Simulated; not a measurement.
# CoSi2/ZnS/CoSi2: the effect of an inserted layer, part 2 of 6

Aim: how does a layer inserted at one face change the conductance of CoSi2/ZnS/CoSi2? Both electrodes are CoSi2 fluorite(111); the barrier is ZnS wurtzite(0001) (whole bilayers). In the first transport cell, after relaxation, the nearest pair of electrode and barrier is Si–S at 2.33 Å, along the normal, at the lower face and Si–Zn at 2.50 Å, along the normal, at the upper one. Added layers are forced onto the same net, whatever their own spacing. All share a net of side 3.79 Å, which strains the lower electrode by +0.0 % and the barrier by -1.6 %, against typed lattice constants near PBE's. The first steps treat the bulk electrodes alone.

PBE DFT, plane waves, PAW files (the session's first sound run).

So far. Step 2 (Layer spacing of the electrode): Little changed from the start: no atom moved by 0.005 Å and no cell edge by 0.1 %.

**3. Relaxation, 12 atoms**

System of this step: CoSi2/ZnS/CoSi2. The cell holds 12 atoms: 6 Si, 2 Co, 2 S and 2 Zn. Cell: a = 3.790 Å, b = 3.790 Å, c = 30.753 Å, α = 90.0°, β = 90.0°, γ = 120.0°. Vacuum lies along c.

Tunnelling depends exponentially on distance, so the interfaces are relaxed first. A short slab in vacuum serves: only the barrier and the layers next to it are taken over, and later cells can add or drop layers in the barrier's middle. The dipole correction removes the field that unlike faces would set up across the vacuum.

input.yaml

```yaml
crystal:
  lattice:
    - [3.79, 0.0, 0.0]
    - [-1.895, 3.2822362803, 0.0]
    - [0.0, 0.0, 30.7533155019]
  atoms:
    - { symbol: Si, position: [0.33333333, 0.66666667, 0.2601345536] }
    - { symbol: Si, position: [0.0, 0.0, 0.3104486445] }
    - { symbol: Co, position: [0.33333333, 0.66666667, 0.33560569] }
    - { symbol: Si, position: [0.66666667, 0.33333333, 0.3607627354] }
    - { symbol: S, position: [0.66666667, 0.33333333, 0.4326249059] }
    - { symbol: Zn, position: [0.0, 0.0, 0.4581375005] }
    - { symbol: S, position: [0.0, 0.0, 0.5363346402] }
    - { symbol: Zn, position: [0.66666667, 0.33333333, 0.5618472349] }
    - { symbol: Si, position: [0.66666667, 0.33333333, 0.6392372646] }
    - { symbol: Co, position: [0.0, 0.0, 0.66439431] }
    - { symbol: Si, position: [0.33333333, 0.66666667, 0.6895513555] }
    - { symbol: Si, position: [0.0, 0.0, 0.7398654464] }
kpoints:
  mp_grid: { grid: [8, 8, 1] }
scf:
  occupations: { method: fermi_dirac, width: 0.1 }
  max_iter: 150
hamiltonian:
  xc: pbe
efield:
  axis: 3
  dipole_correction: true
relax:
  f_tol: 0.04
  max_steps: 60
output:
  forces: true
```

Command:

```
> dft run input.yaml --threads 8 --pin off --max-ram 24576MiB --backend cpu --events-out ev --progress --plain --runs-dir out
```

Numbers of over 12 decimals in the logs are rounded to 6 here.

What it wrote:

```text
[...]
Crystal: 12 atoms, lattice volume = 382.561 Å³
Basis set: ecut = 420 eV, 7519 PW (Γ), exchange–correlation on 54×54×432 points (8 copies of the dense FFT grid, shifted against one another)
Bands: 59, of which v1, the nominal top of the filled ones, is band 47 counted from 1 (46 counted from 0)
Symmetry: 6 space group operations
[...]
k-points: 10 of 64 (time reversal used)
[...]
SCF iter   1: F=—  HF=-22510.436282 eV  |F-HF|=—  |Δ(HF+E_count)|=         —  Δρ=8.74e-3  dr2=3.91e0  ethr=1.77e-3  p=0.049 e·Å  D=2.31e-2 V/Å  ΔV_dip=-0.71 eV  dr2_dipole=3.23e0  V_vac-E_F(+/−)=4.58/5.29 eV  ⟨swp⟩=10.1  Hψ=3213  notcnv=0  defer=3
efield: sawtooth ramp at fractional position 0.9500 (placed from the atoms, in the widest stretch of the axis that holds none; the zero of the levels goes with the place), width 0.1000; the density the first Hamiltonian is built on has a dipole p = 0.049 e·Å; the dipole correction subtracts the counter field D = 2.31e-2 V/Å, which shifts the + side's vacuum level by -0.71 eV against the − side's; the planar-averaged density in the ramp window peaks in size at 4.1e-5 e/Å³
[...]
SCF iter   2: F=—  HF=-22510.398683 eV  |F-HF|=—  |Δ(HF+E_count)|=   3.76e-2  Δρ=1.00e-2  dr2=3.31e-1  ethr=1.77e-3  p=0.034 e·Å  D=1.62e-2 V/Å  ΔV_dip=-0.50 eV  dr2_dipole=3.12e-3  V_vac-E_F(+/−)=4.86/5.36 eV  ⟨swp⟩=2.2  Hψ=771  notcnv=0  defer=15
[...]
SCF iter   7: F=-22510.380796 eV  HF=-22510.380812 eV  |F-HF|=1.54e-5  |Δ(HF+E_count)|=   9.63e-6  Δρ=6.61e-5  dr2=2.60e-5  ethr=4.26e-8  p=0.027 e·Å  D=1.28e-2 V/Å  ΔV_dip=-0.39 eV  dr2_dipole=1.89e-8  V_vac-E_F(+/−)=4.96/5.36 eV  ⟨swp⟩=3.8  Hψ=2484  notcnv=0
SCF 1 converged in 7 iterations: F = -22510.380796 eV  dr2 = 2.60e-5
[...]
relax step   1: F+E_penalty+E_count = -22510.38079644 eV  Δ(F+E_penalty+E_count) = +0.000e0 eV  max|allowed force component| = 1.266e0 eV/Å  Δτ_max = 0.0000 Å  (7 SCF iters, dr2 threshold 4.00e-5 eV, accepted)
[...]
SCF iter   1: F=—  HF=-22510.639971 eV  |F-HF|=—  |Δ(HF+E_count)|=         —  Δρ=8.40e-3  dr2=5.51e-1  ethr=5.91e-4  p=0.027 e·Å  D=1.28e-2 V/Å  ΔV_dip=-0.39 eV  dr2_dipole=1.75e-2  V_vac-E_F(+/−)=4.93/5.32 eV  ⟨swp⟩=1.3  Hψ=2240  notcnv=0  defer=17
efield: sawtooth ramp at fractional position 0.9500 (handed on by an earlier solve), width 0.1000; the density the first Hamiltonian is built on has a dipole p = 0.027 e·Å; the dipole correction subtracts the counter field D = 1.28e-2 V/Å, which shifts the + side's vacuum level by -0.39 eV against the − side's; the planar-averaged density in the ramp window peaks in size at 5.8e-6 e/Å³
[...]
SCF iter   2: F=—  HF=-22510.606437 eV  |F-HF|=—  |Δ(HF+E_count)|=   3.35e-2  Δρ=5.57e-3  dr2=1.42e-1  ethr=5.86e-4  p=0.029 e·Å  D=1.38e-2 V/Å  ΔV_dip=-0.42 eV  dr2_dipole=2.36e-3  V_vac-E_F(+/−)=4.88/5.30 eV  ⟨swp⟩=2.9  Hψ=970  notcnv=0  defer=18
[...]
SCF iter   8: F=-22510.579837 eV  HF=-22510.579843 eV  |F-HF|=5.20e-6  |Δ(HF+E_count)|=   1.85e-6  Δρ=2.30e-5  dr2=7.67e-6  ethr=1.06e-7  p=0.033 e·Å  D=1.54e-2 V/Å  ΔV_dip=-0.47 eV  dr2_dipole=3.28e-6  V_vac-E_F(+/−)=4.93/5.40 eV  ⟨swp⟩=3.7  Hψ=2158  notcnv=0
SCF 2 converged in 8 iterations: F = -22510.579837 eV  dr2 = 7.67e-6
relax step   2: F+E_penalty+E_count = -22510.57983738 eV  Δ(F+E_penalty+E_count) = -1.990e-1 eV  max|allowed force component| = 6.041e-1 eV/Å  Δτ_max = 0.1234 Å  (8 SCF iters, dr2 threshold 1.00e-4 eV, accepted)
SCF iter   1: F=—  HF=-22510.672953 eV  |F-HF|=—  |Δ(HF+E_count)|=         —  Δρ=6.48e-3  dr2=2.57e-1  ethr=2.58e-3  p=0.033 e·Å  D=1.54e-2 V/Å  ΔV_dip=-0.47 eV  dr2_dipole=1.37e-3  V_vac-E_F(+/−)=4.90/5.38 eV  ⟨swp⟩=3.9  Hψ=1441  notcnv=0  defer=19
[...]
SCF iter   8: F=-22510.642944 eV  HF=-22510.642940 eV  |F-HF|=3.55e-6  |Δ(HF+E_count)|=   6.48e-6  Δρ=1.65e-5  dr2=1.47e-6  ethr=2.43e-8  p=0.040 e·Å  D=1.87e-2 V/Å  ΔV_dip=-0.57 eV  dr2_dipole=6.17e-7  V_vac-E_F(+/−)=4.88/5.45 eV  ⟨swp⟩=5.0  Hψ=2098  notcnv=0
SCF 3 converged in 8 iterations: F = -22510.642944 eV  dr2 = 1.47e-6
relax step   3: F+E_penalty+E_count = -22510.64294365 eV  Δ(F+E_penalty+E_count) = -6.311e-2 eV  max|allowed force component| = 1.118e-1 eV/Å  Δτ_max = 0.0843 Å  (8 SCF iters, dr2 threshold 2.28e-5 eV, accepted)
[...]
relax step   4: F+E_penalty+E_count = -22510.64541771 eV  Δ(F+E_penalty+E_count) = -2.474e-3 eV  max|allowed force component| = 4.994e-2 eV/Å  Δτ_max = 0.0153 Å  (8 SCF iters, accepted)
SCF iter   1: F=—  HF=-22510.646895 eV  |F-HF|=—  |Δ(HF+E_count)|=         —  Δρ=9.08e-4  dr2=9.23e-3  ethr=6.62e-5  p=0.039 e·Å  D=1.83e-2 V/Å  ΔV_dip=-0.56 eV  dr2_dipole=5.59e-3  V_vac-E_F(+/−)=4.88/5.44 eV  ⟨swp⟩=2.0  Hψ=1232  notcnv=0  defer=16
[...]
SCF iter  10: F=-22510.646183 eV  HF=-22510.646183 eV  |F-HF|=1.70e-9  |Δ(HF+E_count)|=   1.85e-8  Δρ=5.20e-7  dr2=2.02e-9  ethr=1.06e-10  p=0.039 e·Å  D=1.84e-2 V/Å  ΔV_dip=-0.57 eV  dr2_dipole=4.43e-10  V_vac-E_F(+/−)=4.88/5.44 eV  ⟨swp⟩=4.0  Hψ=1690  notcnv=0
SCF 5 converged in 10 iterations: F = -22510.646183 eV  dr2 = 2.02e-9
relax step   5: F+E_penalty+E_count = -22510.64618307 eV  Δ(F+E_penalty+E_count) = -7.654e-4 eV  max|allowed force component| = 3.342e-2 eV/Å  Δτ_max = 0.0211 Å  (10 SCF iters, accepted)
SCF converged after 10 iterations
Free energy (F): -22510.646183 eV
[...]
Internal energy: -22510.476331 eV  (E = F + TS)
E sigma→0 (E₀):  -22510.561257 eV
Entropy (-TS):   -0.169852 eV (-14.154 meV/atom)
Fermi energy:    2.273792 eV
Dipole field:    D = 0.018353 V/Å  (p = 0.038802 e·Å, saw-weighted, corrected)
Work function:   Φ+ = 4.8776 eV   Φ− = 5.4420 eV
Levels:          The Fermi level and band energies are counted from a zero that moves with the ramp; work functions are not
[...]
--- Forces (eV/Å), atoms counted from 1 ---
  atom   1  Si     0.00000000     0.00000000     0.00497008
  atom   2  Si     0.00000000     0.00000000    -0.00268721
  atom   3  Co     0.00000000     0.00000000     0.02886300
  atom   4  Si     0.00000000    -0.00000000    -0.03341592
  atom   5  S      0.00000000    -0.00000000    -0.00620709
  atom   6  Zn     0.00000000     0.00000000     0.00489174
  atom   7  S      0.00000000     0.00000000     0.00049020
  atom   8  Zn     0.00000000    -0.00000000     0.00237937
  atom   9  Si     0.00000000     0.00000000    -0.02310116
  atom  10  Co     0.00000000     0.00000000     0.03158929
  atom  11  Si    -0.00000000     0.00000000    -0.01736553
  atom  12  Si     0.00000000    -0.00000000     0.00958266
  max |Σ_I F_I| component: 1.06e-5 eV/Å
--- Relaxed structure (5 steps of the walk, 5 accepted, 0 SCFs on fresh bases) ---
  F+E_penalty+E_count = -22510.64618307 eV   max|allowed force component| = 3.342e-2 eV/Å
  atoms:
    - { symbol: Si, position: [0.333333, 0.666667, 0.256508] }
    - { symbol: Si, position: [-3.4225552064733864e-17, 9.251858555775973e-18, 0.307338] }
    - { symbol: Co, position: [0.333333, 0.666667, 0.329115] }
    - { symbol: Si, position: [0.666667, 0.333333, 0.357435] }
    - { symbol: S, position: [0.666667, 0.333333, 0.433078] }
    - { symbol: Zn, position: [-2.6272808625449025e-17, 9.251858555775973e-18, 0.460323] }
    - { symbol: S, position: [-2.937168332556515e-17, 9.251858555775967e-18, 0.536456] }
    - { symbol: Zn, position: [0.666667, 0.333333, 0.564755] }
    - { symbol: Si, position: [0.666667, 0.333333, 0.645977] }
    - { symbol: Co, position: [-2.7637844666031635e-17, 9.251858555775631e-18, 0.665671] }
    - { symbol: Si, position: [0.333333, 0.666667, 0.693544] }
    - { symbol: Si, position: [-3.1237001308478463e-17, 9.251858555775625e-18, 0.738745] }
```

Run time: 20 s. Hardware: 8 threads of Intel Xeon Platinum 8259CL at 2.50GHz (Skylake/Cascade Lake), shared host; peak memory 1.3 GiB; 2.3 min of CPU time.

Step by step:

```csv
step,energy less that of the first step (eV),largest force component (eV/Å)
1,0.0000,1.2658
2,-0.1990,0.6041
3,-0.2621,0.1118
4,-0.2646,0.0499
5,-0.2654,0.0334
```

The run keeps the 6 symmetry operations that it works with, so distortions that break them were not tested.

The atoms that moved most (Å):

```csv
atom,dx,dy,dz,length
Si9,0.000,0.000,0.207,0.207
Co3,0.000,0.000,-0.200,0.200
Si11,0.000,0.000,0.123,0.123
Si1,0.000,0.000,-0.112,0.112
Si4,0.000,0.000,-0.102,0.102
Si2,0.000,0.000,-0.096,0.096
Zn8,0.000,0.000,0.089,0.089
Zn6,0.000,0.000,0.067,0.067
```

Numbers from this step:

```yaml
free_energy: -22510.6462 eV
fermi_energy: 2.274 eV
work_function_upper_face: 4.878 eV
work_function_lower_face: 5.442 eV
dipole_moment: 0.03880 e·Å
dipole_field: 0.01835 V/Å
```

The largest force component on a free atom ends at 0.033 eV/Å. The work functions of the outer faces are 5.44 and 4.88 eV.

(Continued in part 3 of 6.)

[Logs are printed without paths, hosts, clocks, repeated set-up lines and the standing remarks that a program may print on its own settings, such as how far it seeks lower states.]

[Hosts, paths, dates, database ids (printed as entryN), source tags and the programs' standing remarks are cut or masked in the printed files.]
